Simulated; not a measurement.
**MoS2/MoS2/MoS2 (multilayer of trigonal-prismatic sheets): the gap up the ladder of methods**

Which level of theory is worth its cost for the gap of MoS2/MoS2/MoS2 (multilayer of trigonal-prismatic sheets)?

Calculated with an electronic-structure code; density functionals, hybrids and G0W0, plane waves, PAW.

## 1. The starting structure

The cell holds 9 atoms: 3 Mo and 6 S. Its edges and angles: a = 3.151 Å, b = 3.151 Å, c = 53.700 Å, α = 90.0°, β = 90.0°, γ = 120.0°. Regions: layer 1 (MoS2), 3 atoms (1 Mo and 2 S); layer 2 (MoS2), 3 atoms (1 Mo and 2 S); layer 3 (MoS2), 3 atoms (1 Mo and 2 S). Vacuum lies along c.

The structure was relaxed with PBE-D3(BJ). The runs that relaxed it are not among those shown. The default PAW set here is soft_2. Its files were made with PBE. The Coulomb interaction is cut off across the vacuum.

## 2. PBE on the 9×9×1 mesh

Levels along a band path, at the cheap level, show where the edges lie and whether the meshes to come will hold them.

This step: DFT, PBE, plane waves, PAW.

File input.yaml:

```yaml
crystal:
  lattice:
    - [3.1509200992, 0.0, 0.0]
    - [-1.5754600496, 2.7287768512, 0.0]
    - [0.0, 0.0, 53.7]
  atoms:
    - { symbol: Mo, position: [0.3333333333, 0.6666666667, 0.3872916355] }
    - { symbol: S, position: [0.6666666667, 0.3333333333, 0.4164551226] }
    - { symbol: S, position: [0.6666666667, 0.3333333333, 0.3580969431] }
    - { symbol: Mo, position: [0.6666666667, 0.3333333333, 0.5] }
    - { symbol: S, position: [0.3333333333, 0.6666666667, 0.5291484204] }
    - { symbol: S, position: [0.3333333333, 0.6666666667, 0.4708515796] }
    - { symbol: Mo, position: [0.3333333333, 0.6666666667, 0.6127083645] }
    - { symbol: S, position: [0.6666666667, 0.3333333333, 0.6419030569] }
    - { symbol: S, position: [0.6666666667, 0.3333333333, 0.5835448774] }
  periodic: [true, true, false]
kpoints:
  mp_grid: { grid: [9, 9, 1] }
  band_path:
    path:
      - [0, 0, 0]
      - [0.5, 0, 0]
      - [0.3333333333333, 0.3333333333333, 0]
      - [0, 0, 0]
    npoints: 10
hamiltonian:
  xc: pbe
scf:
  occupations: { method: fermi_dirac, width: 0.02 }
  n_extra_bands: 7
output:
  eigenvalues: true
  write_density: true
  write_potential: true
  elf: true
  volumetric_format: npy
```

The run is started by

```
$ dft run input.yaml --threads 3 --pin off --max-ram 92160MiB --backend cuda --events-out ev --progress --plain --runs-dir out --devices 1 --max-vram 13GiB  # rebuilt from the run's record
```

Numbers of over 12 decimals in the logs are rounded to 6 here.

Log:

```text
scf.n_extra_bands = 7 over 39 filled bands (N_el = 78.0): the run solves 46 bands
GPUs: using 1 of 1 available (devices: 1).
Engine: dft, x86_64-unknown-linux-gnu
Pseudopotentials: kind: paw
Pseudopotential: Mo, paw, valence charge 14, recommended cutoff 420 eV (normal), Mo.paw
Pseudopotential: S, paw, valence charge 6, recommended cutoff 420 eV (normal), S.paw
Functional definition: PBE
  parameter kappa = 0.804
  parameter beta = 0.066725
  exchange = pbe_x(kappa = kappa, mu = beta*pi^2/3)
  correlation = pbe_c(beta = beta)
device memory: the entry about to start is reckoned to put 6.0 GiB on a device that reports 29.3 GiB free (of which the cap on the GPU budget leaves the run 13.0 GiB)
GPU FFT provider: cuFFT
GPU libraries: cuBLAS 13.8.2, cuFFT 12.4.0, cuSOLVER 12.3.4
Crystal: 9 atoms, lattice volume = 461.721 Å³
Basis set: ecut = 420 eV, 8939 PW (Γ)
Bands: 46, of which v1, the nominal top of the filled ones, is band 39 counted from 1 (38 counted from 0)
Symmetry: 12 space group operations
Space group: P-6m2 (ITA 187), of the structure as read, at distance tolerance 7.7e-5 Å
k-points: 12 of 81 (time reversal used)
Non-local potential: Mo, projectors of the file, l = 0: 3, l = 1: 2, l = 2: 2, l = 3: 1
Non-local potential: S, projectors of the file, l = 0: 2, l = 1: 2, l = 2: 2
PAW form: soft (Blöchl's): semilocal exchange-correlation on the pseudo side does not see the compensation charge
PAW one-centre angular grid: Mo, 590 points (default); XC on 64 Gauss nodes
PAW one-centre angular grid: S, 110 points (default); XC on 64 Gauss nodes
Initial density: superposition of atomic densities (neutral atoms: chi_scale 0, normalization atom), corrected by the library's trained network
Initial wavefunctions: pseudopotential atomic-orbital guess
GPU buffer pool allocated for 207360 grid points (all kernels)
GPU transforms: local potential and band sums: pruned to the plane-wave sphere, on 24×24×360
Functional: x = pbe(κ = 0.804, μ = 0.219515), c = pbe(β = 0.066725)
SCF iter   1: F=—  HF=-20288.267173 eV  |F-HF|=—  |Δ(HF+E_count)|=         —  Δρ=3.42e-3  dr2=1.12e-1  ethr=1.77e-3  ⟨swp⟩=11.8  Hψ=3563  notcnv=0
preconditioner: auto → Resta (q_TF=auto, 2.029 Å⁻¹)  ε∞=3.8  [insulator: Δε(μ)=1.031 eV  Ē_g=7.606 eV  σ=0.020 eV  W_gap=1.00  n_scr=34 (ndim 8)  ℏωp=12.7 eV  f_vac=0.650  D(μ)=0.00/eV (n_scr^D=0)  ε∞_Penn≈3.8  vacuum switching on, ρ_ref=4.2e-3 e/Å³]
SCF iter   2: F=—  HF=-20288.282069 eV  |F-HF|=—  |Δ(HF+E_count)|=   1.49e-2  Δρ=2.29e-3  dr2=7.39e-2  ethr=1.43e-4  ⟨swp⟩=4.4  Hψ=1376  notcnv=0  defer=15
SCF iter   3: F=—  HF=-20288.278445 eV  |F-HF|=—  |Δ(HF+E_count)|=   3.62e-3  Δρ=1.49e-3  dr2=3.10e-3  ethr=9.47e-5  ⟨swp⟩=3.9  Hψ=1092  notcnv=0  defer=13
SCF iter   4: F=—  HF=-20288.283658 eV  |F-HF|=—  |Δ(HF+E_count)|=   5.21e-3  Δρ=1.77e-4  dr2=3.40e-4  ethr=3.98e-6  ⟨swp⟩=3.8  Hψ=1512  notcnv=0  defer=13
SCF iter   5: F=—  HF=-20288.283637 eV  |F-HF|=—  |Δ(HF+E_count)|=   2.08e-5  Δρ=6.80e-5  dr2=2.72e-5  ethr=4.35e-7  ⟨swp⟩=3.2  Hψ=1110  notcnv=0  defer=13
SCF iter   6: F=—  HF=-20288.283806 eV  |F-HF|=—  |Δ(HF+E_count)|=   1.69e-4  Δρ=5.43e-5  dr2=3.70e-5  ethr=3.48e-8  ⟨swp⟩=4.1  Hψ=1480  notcnv=0  defer=13
SCF iter   7: F=—  HF=-20288.283803 eV  |F-HF|=—  |Δ(HF+E_count)|=   3.31e-6  Δρ=8.78e-6  dr2=7.86e-7  ethr=3.48e-8  ⟨swp⟩=2.2  Hψ=779  notcnv=0  defer=13
SCF iter   8: F=—  HF=-20288.283803 eV  |F-HF|=—  |Δ(HF+E_count)|=   8.10e-8  Δρ=5.50e-6  dr2=3.54e-7  ethr=1.01e-9  ⟨swp⟩=3.4  Hψ=1365  notcnv=0  defer=13
SCF iter   9: F=—  HF=-20288.283803 eV  |F-HF|=—  |Δ(HF+E_count)|=   1.34e-8  Δρ=4.63e-6  dr2=2.46e-7  ethr=4.53e-10  ⟨swp⟩=2.9  Hψ=1062  notcnv=0  defer=13
SCF iter  10: F=-20288.283803 eV  HF=-20288.283803 eV  |F-HF|=1.52e-9  |Δ(HF+E_count)|=   3.39e-8  Δρ=8.98e-7  dr2=4.81e-9  ethr=1.28e-10  ⟨swp⟩=9.9  Hψ=2122  notcnv=0
SCF 1 converged in 10 iterations: F = -20288.283803 eV  dr2 = 4.81e-9
[...]
device memory: the entry about to start is reckoned to put 4.2 GiB on a device that reports 29.2 GiB free (of which the cap on the GPU budget leaves the run 13.0 GiB)
NSCF: frozen V_eff on 31 k-points
WARN: The output density's exchange-correlation potential varies sharply where the density is thin. Do not read a vacuum level from v_tot or v_xc, or from such a field of the output density. On a cell that repeats whose density bears no net charge and no dipole along the vacuum's axis use v_es (v_loc + v_h of the components); under efield.dipole_correction with no amplitude use v_es + v_field, which holds any externa [...]
SCF converged after 10 iterations
Free energy (F): -20288.283803 eV
Harris-Foulkes:  -20288.283803 eV  (|F-HF|=1.52e-9)
Internal energy: -20288.283803 eV  (E = F + TS)
E sigma→0 (E₀):  -20288.283803 eV
Fermi energy:    -4.785039 eV
--- Per-component energies (eV) ---
  E_band       = -1729.167733
  E_kinetic    = 1970.670388
  E_local      = -489868.818494  (includes V_loc(G=0)·N_el)
  E_nonlocal   = 597.685929
  E_hartree    = 243623.992590
  E_xc         = -1136.583065
  E_vxc        = -1216.469230  (∫ρ·V_xc dr)
  E_paw        = -13204.739019  (= ΣΔE_a)
  E_vpaw       = -460.209952  (= ΣTr[D̂ρ^β])
  E_aug_tail   = 0.000121  (compensation charges beyond the density's cutoff)
  E_ewald      = 237729.507747
  E_smearing   = -0.000000  (= −TS)
  E_closure    = 0.000000  (closes the sum)
  Σ components = -20288.283803   (vs F -20288.283803, Δ=0.00e0)
--- Band table (eV; the first three rows and the last of 12) ---
  k-point 0: bands = [... 35 lower, -6.9552, -6.2681, -5.6311, -5.3007, -3.1159, -3.1159, -3.0956, -3.0956, ... 3 higher]
  k-point 1: bands = [... 35 lower, -6.6520, -6.2856, -5.8202, -5.6418, -3.3191, -3.2972, -3.2834, -3.2782, ... 3 higher]
  k-point 2: bands = [... 35 lower, -6.8764, -6.5850, -6.4900, -6.4851, -3.9278, -3.7032, -3.5432, -3.4415, ... 3 higher]
  k-point 11: bands = [... 35 lower, -8.0082, -6.0103, -5.9352, -5.8675, -4.1471, -4.1365, -4.1355, -3.3425, ... 3 higher]
```

It took 11 s on 1 × NVIDIA H100 80GB HBM3 (shared by 6 runs) with 3 threads of AMD EPYC 7R13 (Zen 3), shared host; peak memory 1.1 GiB.

In the SCF lines HF is the Harris–Foulkes energy and dr2 the Hartree energy of the density residual, in eV; the loop may stop once dr2 is under the threshold and the program's other checks hold. Hψ counts applications of the Hamiltonian.

Numbers from this step:

```yaml
filled_bands: 39
gap: 1.005 eV
valence_top_at: Γ
conduction_bottom_at: k = (0.167, 0.167, 0.000)
least_direct_gap: 1.720 eV
cell_height: 53.7 Å
thickness_between_outer_atoms: 15.24 Å
ionisation_potential_top_face: 5.301 eV
electron_affinity_top_face: 4.296 eV
```

The gap is indirect, with the least direct gap 0.72 eV higher.

## 3. PBE+SOC on the 9×9×1 mesh

The many-body steps leave out spin-orbit coupling, so its effect is taken from a two-component run, with twice the bands.

This step: DFT, PBE with spin-orbit coupling, plane waves, PAW.

Changes to input.yaml since step 2:

```diff
@@ -20,7 +20,7 @@
     path:
-      - [0, 0, 0]
-      - [0.5, 0, 0]
-      - [0.3333333333333, 0.3333333333333, 0]
-      - [0, 0, 0]
-    npoints: 10
+      - [0.0, 0.0, 0.0]
+      - [0.5, 0.0, 0.0]
+      - [0.3333333333, 0.3333333333, 0.0]
+      - [0.1666666667, 0.1666666667, 0.0]
+    npoints: 1
 hamiltonian:
@@ -29,3 +29,6 @@
   occupations: { method: fermi_dirac, width: 0.02 }
-  n_extra_bands: 7
+  n_extra_bands: 14
+magnetization:
+  noncollinear: true
+  spin_orbit: true
 output:
```

Log:

```text
[...]
GPUs: using 1 of 1 available (devices: 1).
[...]
non-collinear run that drives no moment, with spin-orbit: no starting moment large enough to seed its density (crystal.atoms[].spin), no starting occupations that ask for one, no magnetisation constraint and no magnetic field, so the semilocal B_xc is pinned to zero
[...]
GPU FFT provider: cuFFT
GPU libraries: cuBLAS 13.8.2, cuFFT 12.4.0, cuSOLVER 12.3.4
Crystal: 9 atoms, lattice volume = 461.721 Å³
Basis set: ecut = 420 eV, 8939 PW (Γ)
Bands: 92, of which v1, the nominal top of the filled ones, is band 78 counted from 1 (77 counted from 0)
Symmetry: 12 space group operations + 12 with time reversal
[...]
k-points: 12 of 81 (time reversal used)
Projection manifold: j_resolved (fully-relativistic pseudo-atomic orbitals)
[...]
GPU buffer pool allocated for 207360 grid points (all kernels)
[...]
site 4: m = (+0.0000, +0.0000, +0.0000) μB, |m| = 0.0000 μB  (R = 0.99 Å)
  site 5: m = (+0.0000, +0.0000, +0.0000) μB, |m| = 0.0000 μB  (R = 0.99 Å)
  site 6: m = (+0.0000, +0.0000, +0.0000) μB, |m| = 0.0000 μB  (R = 0.99 Å)
  site 7: m = (+0.0000, +0.0000, +0.0000) μB, |m| = 0.0000 μB  (R = 0.99 Å)
  site 8: m = (+0.0000, +0.0000, +0.0000) μB, |m| = 0.0000 μB  (R = 0.99 Å)
Free energy (F): -20291.819252 eV
[...]
Internal energy: -20291.819252 eV  (E = F + TS)
E sigma→0 (E₀):  -20291.819252 eV
Fermi energy:    -4.783961 eV
[...]
--- Band table (eV; the first three rows and the last of 12) ---
  k-point 0: bands = [... 74 lower, -5.6277, -5.6277, -5.2967, -5.2967, -3.1571, -3.1571, -3.1355, -3.1355, ... 10 higher]
  k-point 1: bands = [... 74 lower, -5.8177, -5.8177, -5.6386, -5.6386, -3.3359, -3.3359, -3.3063, -3.3063, ... 10 higher]
  k-point 2: bands = [... 74 lower, -6.4875, -6.4875, -6.4818, -6.4818, -3.9292, -3.9292, -3.7066, -3.7066, ... 10 higher]
  k-point 11: bands = [... 74 lower, -6.0064, -5.8609, -5.8434, -5.8275, -4.1501, -4.1483, -4.1394, -4.1385, ... 10 higher]
[key lines of the parts left out:]
SCF converged after 13 iterations
Magnetization: |M| = 0.0000 μB,  M = (+0.0000, +0.0000, +0.0000) μB
```

Wall time 8.6 s (1 × NVIDIA H100 80GB HBM3 (shared by 6 runs) with 3 threads); peak memory 1.4 GiB.

This step gave:

```
gap                             : 0.9974 eV
valence top at                  : Γ
conduction bottom at            : k = (0.167, 0.167, 0.000)
least direct gap                : 1.677 eV
cell height                     : 53.7 Å
thickness between outer atoms   : 15.24 Å
ionisation potential (top face) : 5.297 eV
electron affinity (top face)    : 4.299 eV
```

The gap stands −0.01 eV against PBE.

## 4. HSE06 on the 9×9×1 mesh

The screened hybrid is the usual rung above semilocal functionals: a quarter of exact exchange, cut off beyond a few ångström.

This step: DFT, HSE06, plane waves, PAW.

Changes to input.yaml since step 3:

```diff
@@ -26,9 +26,6 @@
 hamiltonian:
-  xc: pbe
+  xc: hse06
 scf:
-  occupations: { method: fermi_dirac, width: 0.02 }
-  n_extra_bands: 14
-magnetization:
-  noncollinear: true
-  spin_orbit: true
+  occupations: { method: fixed }
+  n_extra_bands: 7
 output:
```

Log:

```text
[...]
GPUs: using 1 of 1 available (devices: 1).
[...]
davidson cushion auto → on  (no smearing: the cushion is to keep the highest requested band from converging to the state above it; pin scf.eigensolver.cushion to override)
[...]
GPU FFT provider: cuFFT
GPU libraries: cuBLAS 13.8.2, cuFFT 12.4.0, cuSOLVER 12.3.4
Crystal: 9 atoms, lattice volume = 461.721 Å³
Basis set: ecut = 420 eV, 8939 PW (Γ)
[...]
k-point 0: bands = [... 35 lower, -7.6324, -6.7875, -6.1115, -5.7334, -2.8132, -2.8132, -2.7937, -2.7937, ... 3 higher]
  k-point 1: bands = [... 35 lower, -7.2908, -6.8195, -6.3267, -6.1071, -3.0662, -3.0274, -2.9850, -2.9846, ... 3 higher]
  k-point 2: bands = [... 35 lower, -7.5525, -7.1581, -7.0542, -7.0377, -3.7393, -3.4956, -3.3327, -3.2197, ... 3 higher]
  k-point 11: bands = [... 35 lower, -8.8295, -6.4391, -6.3595, -6.2866, -4.0991, -4.0871, -4.0861, -3.0382, ... 3 higher]
  the weakly bound empty levels are not read free of the cell's end (exact_exchange)
[key lines of the parts left out:]
Free energy (F): -20297.365501 eV
Fermi energy:    -5.733399 eV
```

Run time: 1.7 min. Hardware: 1 × NVIDIA H100 80GB HBM3 (shared by 6 runs) with 3 threads; peak memory 2.4 GiB.

This step gave:

- gap: 1.580 eV
- valence top at: Γ
- conduction bottom at: k = (0.167, 0.167, 0.000)
- least direct gap: 2.188 eV
- ionisation potential (top face): 5.733 eV
- electron affinity (top face): 4.154 eV

The gap stands +0.57 eV against PBE.

## 5. G0W0@PBE, 9×9×1 mesh, 614 empty bands, screening to 70 eV

Now the one-shot GW correction: screening in the RPA, then the self-energy of the levels asked for.

This step: G0W0 on PBE, plane waves, PAW.

Changes to input.yaml since step 4:

```diff
@@ -18,19 +18,12 @@
   mp_grid: { grid: [9, 9, 1] }
-  band_path:
-    path:
-      - [0.0, 0.0, 0.0]
-      - [0.5, 0.0, 0.0]
-      - [0.3333333333, 0.3333333333, 0.0]
-      - [0.1666666667, 0.1666666667, 0.0]
-    npoints: 1
 hamiltonian:
-  xc: hse06
+  xc: pbe
 scf:
   occupations: { method: fixed }
-  n_extra_bands: 7
-output:
-  eigenvalues: true
-  write_density: true
-  write_potential: true
-  elf: true
-  volumetric_format: npy
+  convergence: { dr2_threshold: 1.0e-10 }
+gw:
+  n_empty_bands: 614
+  ecut_chi: 70.0
+  qp_bands: [v3, c3]
+  qp_kpoints: band_edges
+  screening: { model: contour_deformation }
```

Log:

```text
GPUs: using 1 of 1 available (devices: 1).
[...]
GPU FFT provider: cuFFT
GPU libraries: cuBLAS 13.8.2, cuFFT 12.4.0, cuSOLVER 12.3.4
Crystal: 9 atoms, lattice volume = 461.721 Å³
Basis set: ecut = 420 eV, 8939 PW (Γ)
Bands: 48, of which v1, the nominal top of the filled ones, is band 39 counted from 1 (38 counted from 0)
[... 1 set-up line as in the run before ...]
[...]
k-points: 12 of 81 (time reversal used)
[...]
1    38     -5.8201   -19.2474     1.1943   -18.1128  0.7355    -5.7603    -5.7603  root
[...]
11    39     -5.8674   -19.3775     0.5382   -19.0329  0.7349    -5.6743    -5.6738  root
    11    40     -4.1470   -16.2284    -3.6305   -20.5851  0.7343    -3.4103    -3.4208  root
    11    41     -4.1364   -16.2201    -3.6272   -20.5896  0.7296    -3.3823    -3.3941  root
    11    42     -4.1354   -16.2163    -3.6269   -20.5853  0.7296    -3.3815    -3.3933  root
[key lines of the parts left out:]
SCF converged after 12 iterations
Free energy (F): -20288.283803 eV
Fermi energy:    -5.300592 eV
```

The job ended after 5 min (1 × NVIDIA H100 80GB HBM3 (shared by 6 runs) with 3 threads; peak memory 3.4 GiB; 8.3 min of CPU time).

Numbers from this step:

* bands summed: 653
* plane waves in the screening matrix: 601
* G0W0 gap on the mesh: 1.532 eV
* k of the valence top: 0, 0, 0
* k of the conduction bottom: 0.1111, 0.2222, 0
* starting gap on the mesh: 1.081 eV
* least direct G0W0 gap on the computed points: 2.253 eV

The gap on the mesh goes from 1.08 eV to 1.53 eV, a correction of +0.45 eV. Between the two edge states, bare exchange in place of the xc potential would open the gap by 4.87 eV, and correlation takes back 4.42 eV. The start differs from the 1.01 eV found before because this mesh misses an edge.

## 6. All levels together

Times are wall times on 1 × NVIDIA H100 80GB HBM3 (shared by 6 runs) with 3 threads of AMD EPYC 7R13 (Zen 3), shared host, good to a factor of about two. G0W0 rows are gaps on the mesh, lowered by the amount that the mesh misses the start's edges, a rough step that assumes the same correction there, and left as they are where G0W0 moved an edge. Each GW time includes its own self-consistent start, and the row with a band path holds that path's cost.

```csv
level,mesh,"empty bands, cutoff",gap (eV),least direct gap (eV),time
PBE,9×9×1,-,1.01,1.72,11 s
PBE+SOC,9×9×1,-,1.00,1.68,8.6 s
HSE06,9×9×1,-,1.58,2.19,1.7 min
G0W0@PBE,9×9×1,"614, 70 eV",1.46,-,5 min
```

## 7. Summary of results

| Item | Value |
| --- | --- |
| PBE | 1.01 eV |
| PBE+SOC | 1.00 eV |
| HSE06 | 1.58 eV |
| G0W0@PBE | 1.46 eV (653 bands) |
| how G0W0 is read | gap on the mesh, lowered by the amount that the mesh misses the start's edges, a rough step that assumes the same correction there |
| known limits | not at the basis limit; coarse mesh for a sheet; no spin-orbit coupling |

In words: The lowest rung within 0.25 eV of G0W0@PBE is HSE06 (1.58 eV). Of the functionals, HSE06 lies nearest G0W0@PBE (+0.12 eV), at 0.34 times its time. Spin-orbit coupling changes the PBE gap by −0.008 eV; only rows marked SOC hold it. Bands and cutoff are finite, so the gap is not at the basis limit. The miss can reach some tenths of an eV and take either sign; the mesh is an error of its own. The mesh in the plane is coarse for a sheet; gap and any exciton binding can still move on denser ones.

[Paths, hosts, dates, memory and timing lines, banners, echoed tables and standing remarks are left out of the program output.]

[Logs are printed without paths, hosts, clocks, repeated set-up lines and the standing remarks that a program may print on its own settings, such as how far it seeks lower states.]

[Runs of the session that timed out or met a known fault of the program may be left out.]

[Cells called generated may have been cut or substituted from an entry of the Crystallography Open Database or the Materials Project.]

[Hosts, paths, dates, database ids (printed as entryN), source tags and the programs' standing remarks are cut or masked in the printed files.]
